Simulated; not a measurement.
## 2H-WSSe 3 layers, 2H (AA'): dipole of the cell against applied field, fitted and tested on a withheld row

System: 2H-WSSe 3 layers, 2H (AA'), 3 Se, 3 W and 3 S in the cell. Cell as run: a = 3.217, b = 3.217, c = 33.739 Å, angles 90.0, 90.0, 120.0°, 9 atoms. From the study “3-layer 2H-WSSe (2H stacking) in a perpendicular field”.

Method: plane-wave DFT, PBE-D3(BJ), built-in PAW; response to a field along the normal, atoms held. The program's warnings: xc potential rough in thin density. Semilocal functionals give gaps that are too small, and excitons are not included. Spin-orbit coupling is left out, which matters for the bands of elements this heavy.

The table, with one value held back:

```csv
applied field (V/Å),dipole of the cell (e·Å)
-0.1,-0.1804
0,-0.1003
0.1,-0.0198
0.2,?
0.3,0.1494
```

Q: What dipole of the cell should the row at applied field = 0.2 V/Å hold? Fit a suitable law to the other rows.

**Law.** In a weak field the induced dipole is proportional to the field, so the points should lie on a straight line whose intercept is the permanent dipole. In symbols, p = c0 + c1 F, with dipole of the cell in e·Å.

**Fit.** Least squares on 4 rows: the means are 0.075 for F and -0.037775 for the value; the sums about the means are Sxx = 0.0875 and Sxy = 0.0722125. So c1 = Sxy/Sxx = 0.825286 and c0 = -0.037775 − c1 × 0.075 = -0.099671.

```csv
applied field (V/Å),computed,fit,computed − fit
-0.1,-0.1804,-0.18220,0.00180
0,-0.1003,-0.09967,-0.00063
0.1,-0.0198,-0.01714,-0.00266
0.3,0.1494,0.14791,0.00149
```

The slope, 0.825 e Å²/V, is the response of the cell; times 14.40 eV Å it is a polarisability volume α of 11.9 Å³. Over the cell's area of 8.962 Å², 4πα/A = 16.7 Å, which in a slab model is d (1 − 1/ε).

**Prediction.** At applied field = 0.2 V/Å the law predicts 0.06539 e·Å. The computed value is 0.0633 e·Å, 0.00209 below the prediction (3.2 % of it). The row lies between fitted rows, so this is an interpolation. The miss is about equal to the rms residual of the fit, 0.00180.

Measured cost of this study's runs, whether or not they are used above (PBE-D3(BJ), WSeS, 9 atoms, k-mesh 18×18×1, cutoff 420 eV), all on 4 threads of Intel Xeon at 2.50GHz (Skylake/Cascade Lake), shared host:

| run | runs | wall time |
| --- | --- | --- |
| SCF, bands and DOS | 1 | 75 s |
| SCF and bands | 4 | 81 to 88 s each |

[Logs are printed without paths, hosts, clocks, repeated set-up lines and the standing remarks that a program may print on its own settings, such as how far it seeks lower states.]

[Hosts, paths, dates, database ids (printed as entryN), source tags and the programs' standing remarks are cut or masked in the printed files.]

[Maps of the electrostatic potential energy from the program leave out the sawtooth potential of an applied field or a dipole correction, so their vacuum need not be flat; planar profiles and work functions include it.]
